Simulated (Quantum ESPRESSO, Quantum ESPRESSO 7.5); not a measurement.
# TlBr (caesium chloride type): gap and tunnelling decay against the lattice constant

Wanted: energy, gap and decay constants of TlBr (caesium chloride type) over a range of lattice constants.

Method: plane-wave DFT, PBE, GBRV ultrasoft pseudopotentials, in Quantum ESPRESSO 7.5.

### Step 1. The starting structure

It takes space group Pm-3m (No. 221, cubic). The conventional cell has a = 3.892 Å, b = 3.892 Å, c = 3.892 Å, α = 90.00°, β = 90.00°, γ = 90.00°. Tl has 8 Br at 3.37 Å nearest. Nearest to Br lie 8 Tl at 3.37 Å. Farther neighbours and most contacts between anions are not listed.

### Step 2. SCF with pw.x, a = 3.892 Å

pwcond needs a cell whose third axis lies along the current and stands perpendicular to the other two.

a0.scf.in reads:

```
&control
  prefix = 'a0.scf'
  outdir = './out'
  pseudo_dir = './pseudo'
  calculation = 'scf'
  tprnfor = .true.
/
&system
  ibrav = 0
  nat = 2
  ntyp = 2
  ecutwfc = 40
  ecutrho = 200
  occupations = 'fixed'
  nbnd = 14
/
&electrons
  conv_thr = 1e-09
  mixing_beta = 0.6
  electron_maxstep = 120
/
ATOMIC_SPECIES
  Tl  204.3800  tl_pbe_v1.2.uspp.F.UPF
  Br  79.9040  br_pbe_v1.4.uspp.F.UPF
CELL_PARAMETERS angstrom
  3.89200000000000 0.00000000000000 0.00000000000000
  0.00000000000000 3.89200000000000 0.00000000000000
  0.00000000000000 0.00000000000000 3.89200000000000
ATOMIC_POSITIONS crystal
  Tl  0.000000000000 0.000000000000 0.000000000000
  Br  0.500000000000 0.500000000000 0.500000000000
K_POINTS automatic
  6 6 6 0 0 0
```

Command:

```console
> OMP_NUM_THREADS=1 mpirun -n 2 pw.x -nk 2 -in a0.scf.in > a0.scf.out
```

Output:

```text
Program PWSCF v.7.5 starts
[citation notice left out]

     Parallel version (MPI & OpenMP), running on       2 processor cores
     Number of MPI processes:                 2
     Threads/MPI process:                     1

     MPI processes distributed on     1 nodes
[...]
Current dimensions of program PWSCF are:
     Max number of different atomic species (ntypx) = 10
     Max number of k-points (npk) =  40000
     Max angular momentum in pseudopotentials (lmaxx) =  4
     Message from routine setup:
     using ibrav=0 with symmetry is DISCOURAGED, use correct ibrav instead

     K-points division:     npool     =       2
     Subspace diagonalization in iterative solution of the eigenvalue problem:
     a serial algorithm will be used

     G-vector sticks info
     --------------------
     sticks:   dense  smooth     PW     G-vecs:    dense   smooth      PW
     Sum         869     681    221                19093    13613    2373

     Using Slab Decomposition

     bravais-lattice index     =            0
     lattice parameter (alat)  =       7.3548  a.u.
     unit-cell volume          =     397.8461 (a.u.)^3
     number of atoms/cell      =            2
     number of atomic types    =            2
     number of electrons       =        20.00
     number of Kohn-Sham states=           14
     kinetic-energy cutoff     =      40.0000  Ry
     charge density cutoff     =     200.0000  Ry
     scf convergence threshold =      1.0E-09
     mixing beta               =       0.6000
     number of iterations used =            8  plain     mixing
     Exchange-correlation=  SLA  PW   PBX  PBC
                           (   1   4   3   4   0   0   0)

     celldm(1)=   7.354814  celldm(2)=   0.000000  celldm(3)=   0.000000
     celldm(4)=   0.000000  celldm(5)=   0.000000  celldm(6)=   0.000000

     crystal axes: (cart. coord. in units of alat)
               a(1) = (   1.000000   0.000000   0.000000 )
               a(2) = (   0.000000   1.000000   0.000000 )
               a(3) = (   0.000000   0.000000   1.000000 )

     reciprocal axes: (cart. coord. in units 2 pi/alat)
               b(1) = (  1.000000  0.000000  0.000000 )
               b(2) = (  0.000000  1.000000  0.000000 )
               b(3) = (  0.000000  0.000000  1.000000 )

     PseudoPot. # 1 for Tl read from file:
     ./pseudo/tl_pbe_v1.2.uspp.F.UPF
     Pseudo is Ultrasoft + core correction, Zval = 13.0
     Generated by new atomic code, or converted to UPF format
     Using radial grid of  899 points,  6 beta functions with:
                l(1) =   0
                l(2) =   0
                l(3) =   1
                l(4) =   1
                l(5) =   2
                l(6) =   2
     Q(r) pseudized with  6 coefficients,  rinner =    1.100   1.100   1.100
                                                       1.100   1.100

     PseudoPot. # 2 for Br read from file:
     ./pseudo/br_pbe_v1.4.uspp.F.UPF
     Pseudo is Ultrasoft + core correction, Zval =  7.0
     Generated by new atomic code, or converted to UPF format
     Using radial grid of  879 points,  6 beta functions with:
                l(1) =   0
                l(2) =   0
                l(3) =   1
                l(4) =   1
                l(5) =   2
                l(6) =   2
     Q(r) pseudized with  8 coefficients,  rinner =    1.100   1.100   1.100
                                                       1.100   1.100

     atomic species   valence    mass     pseudopotential
     Tl               13.00   204.38000     Tl( 1.00)
     Br                7.00    79.90400     Br( 1.00)

     48 Sym. Ops., with inversion, found

   Cartesian axes

     site n.     atom                  positions (alat units)
         1        Tl     tau(   1) = (   0.0000000   0.0000000   0.0000000  )
         2        Br     tau(   2) = (   0.5000000   0.5000000   0.5000000  )

     number of k points=    20
                       cart. coord. in units 2pi/alat
        k(    1) = (   0.0000000   0.0000000   0.0000000), wk =   0.0092593
        k(    2) = (   0.0000000   0.0000000   0.1666667), wk =   0.0555556
        k(    3) = (   0.0000000   0.0000000   0.3333333), wk =   0.0555556
        k(    4) = (   0.0000000   0.0000000  -0.5000000), wk =   0.0277778
        k(    5) = (   0.0000000   0.1666667   0.1666667), wk =   0.1111111
        k(    6) = (   0.0000000   0.1666667   0.3333333), wk =   0.2222222
        k(    7) = (   0.0000000   0.1666667  -0.5000000), wk =   0.1111111
        k(    8) = (   0.0000000   0.3333333   0.3333333), wk =   0.1111111
        k(    9) = (   0.0000000   0.3333333  -0.5000000), wk =   0.1111111
        k(   10) = (   0.0000000  -0.5000000  -0.5000000), wk =   0.0277778
[...]
k(   20) = (  -0.5000000  -0.5000000  -0.5000000), wk =   0.0092593

     Dense  grid:    19093 G-vectors     FFT dimensions: (  36,  36,  36)

     Smooth grid:    13613 G-vectors     FFT dimensions: (  30,  30,  30)

     Estimated max dynamical RAM per process >      46.27 MB

     Estimated total dynamical RAM >      87.88 MB

     Check: negative core charge=   -0.000006

     Initial potential from superposition of free atoms

     starting charge      19.9951, renormalised to      20.0000

     negative rho (up, down):  5.300E-02 0.000E+00
     Starting wfcs are   13 randomized atomic wfcs +    1 random wfcs

     total cpu time spent up to now is        1.0 secs

     per-process dynamical memory:    45.3 Mb

     Self-consistent Calculation

     iteration #  1     ecut=    40.00 Ry     beta= 0.60
     Davidson diagonalization with overlap
     ethr =  1.00E-02,  avg # of iterations =  5.0

     Threshold (ethr) on eigenvalues was too large:
     Diagonalizing with lowered threshold

     Davidson diagonalization with overlap
     ethr =  2.41E-04,  avg # of iterations =  4.0

     negative rho (up, down):  5.264E-02 0.000E+00

     total cpu time spent up to now is        1.6 secs

     total energy              =    -191.91328171 Ry
     estimated scf accuracy    <       0.04792834 Ry

     iteration #  2     ecut=    40.00 Ry     beta= 0.60
[...]
negative rho (up, down):  5.251E-02 0.000E+00

[...]
total energy              =    -191.92741861 Ry
     estimated scf accuracy    <       0.00820387 Ry

     iteration #  3     ecut=    40.00 Ry     beta= 0.60
[...]
negative rho (up, down):  5.230E-02 0.000E+00

[...]
total energy              =    -191.92911200 Ry
     estimated scf accuracy    <       0.00027192 Ry

     iteration #  4     ecut=    40.00 Ry     beta= 0.60
[...]
negative rho (up, down):  5.226E-02 0.000E+00

[...]
total energy              =    -191.92917288 Ry
     estimated scf accuracy    <       0.00001817 Ry

     iteration #  5     ecut=    40.00 Ry     beta= 0.60
[...]
negative rho (up, down):  5.223E-02 0.000E+00

[...]
total energy              =    -191.92917578 Ry
     estimated scf accuracy    <       0.00000235 Ry

     iteration #  6     ecut=    40.00 Ry     beta= 0.60
[...]
negative rho (up, down):  5.224E-02 0.000E+00

[...]
total energy              =    -191.92917710 Ry
     estimated scf accuracy    <       0.00000217 Ry

     iteration #  7     ecut=    40.00 Ry     beta= 0.60
[...]
negative rho (up, down):  5.224E-02 0.000E+00

[...]
total energy              =    -191.92917716 Ry
     estimated scf accuracy    <       0.00000026 Ry

     iteration #  8     ecut=    40.00 Ry     beta= 0.60
[...]
negative rho (up, down):  5.224E-02 0.000E+00

[...]
total energy              =    -191.92917728 Ry
     estimated scf accuracy    <       0.00000002 Ry

     iteration #  9     ecut=    40.00 Ry     beta= 0.60
[...]
negative rho (up, down):  5.224E-02 0.000E+00

[...]
total energy              =    -191.92917728 Ry
     estimated scf accuracy    <          4.3E-09 Ry

     iteration # 10     ecut=    40.00 Ry     beta= 0.60
[...]
negative rho (up, down):  5.224E-02 0.000E+00

[...]
End of self-consistent calculation

          k = 0.0000 0.0000 0.0000 (  1743 PWs)   bands (ev):

    -7.9130  -4.0186  -4.0186  -3.8033  -3.8033  -3.8033   1.4215   4.6355
     4.6355   4.6355  13.0734  13.7050  13.7050  13.7050

          k = 0.0000 0.0000 0.1667 (  1723 PWs)   bands (ev):

    -7.8435  -4.0151  -3.9783  -3.8226  -3.8226  -3.8013   1.1099   4.7679
     4.7679   4.8551  11.5182  13.2375  13.2545  13.2545

          k = 0.0000 0.0000 0.3333 (  1727 PWs)   bands (ev):

    -7.6962  -4.0077  -3.9034  -3.8615  -3.8615  -3.7983   0.5375   5.0566
     5.0566   5.5292   9.2518  12.3915  12.3915  13.6703

          k = 0.0000 0.0000-0.5000 (  1686 PWs)   bands (ev):

    -7.6177  -4.0035  -3.8799  -3.8799  -3.8677  -3.7964   0.2720   5.2161
     5.2161   6.2535   7.9246  11.9751  11.9751  13.9950

          k = 0.0000 0.1667 0.1667 (  1715 PWs)   bands (ev):

    -7.7818  -3.9940  -3.9540  -3.8345  -3.8234  -3.8165   1.0174   4.1174
     4.8766   5.5404  10.8978  12.1650  13.0594  14.0497

          k = 0.0000 0.1667 0.3333 (  1711 PWs)   bands (ev):

    -7.6524  -3.9810  -3.8809  -3.8569  -3.8546  -3.8141   0.7178   4.0631
     5.1093   5.8250   9.3921  11.8415  12.5715  14.4305

[...]
highest occupied, lowest unoccupied level (ev):     6.2535    7.9246

!    total energy              =    -191.92917728 Ry
     estimated scf accuracy    <          4.1E-10 Ry

     The total energy is the sum of the following terms:
     one-electron contribution =     -27.11180434 Ry
     hartree contribution      =      27.37335430 Ry
     xc contribution           =     -88.24748825 Ry
     ewald contribution        =    -103.94323899 Ry

     convergence has been achieved in  10 iterations

     negative rho (up, down):  5.224E-02 0.000E+00

     Forces acting on atoms (cartesian axes, Ry/au):

     atom    1 type  1   force =     0.00000000    0.00000000    0.00000000
     atom    2 type  2   force =     0.00000000    0.00000000    0.00000000

     Total force =     0.000000     Total SCF correction =     0.000000

[...]
=------------------------------------------------------------------------------=
   JOB DONE.
=------------------------------------------------------------------------------=
```

Run time: 5.1 s. Hardware: 2 MPI ranks of Intel Xeon Platinum 8375C at 2.90GHz (Ice Lake), shared host; peak memory 0.18 GiB.

This step gave:

* free energy: -2611.3295 eV
* valence top, on the run's zero: 6.254 eV
* conduction bottom, on the run's zero: 7.925 eV
* gap by band count: 1.671 eV

(Continued in part 2 of 4.)

[Logs are printed without paths, hosts, clocks, repeated set-up lines and the standing remarks that a program may print on its own settings, such as how far it seeks lower states.]

[Hosts, paths, dates, database ids (printed as entryN), source tags and the programs' standing remarks are cut or masked in the printed files.]

[Maps of the electrostatic potential energy from the unnamed code leave out the sawtooth potential of an applied field or a dipole correction, so their vacuum need not be flat; planar profiles and work functions include it.]
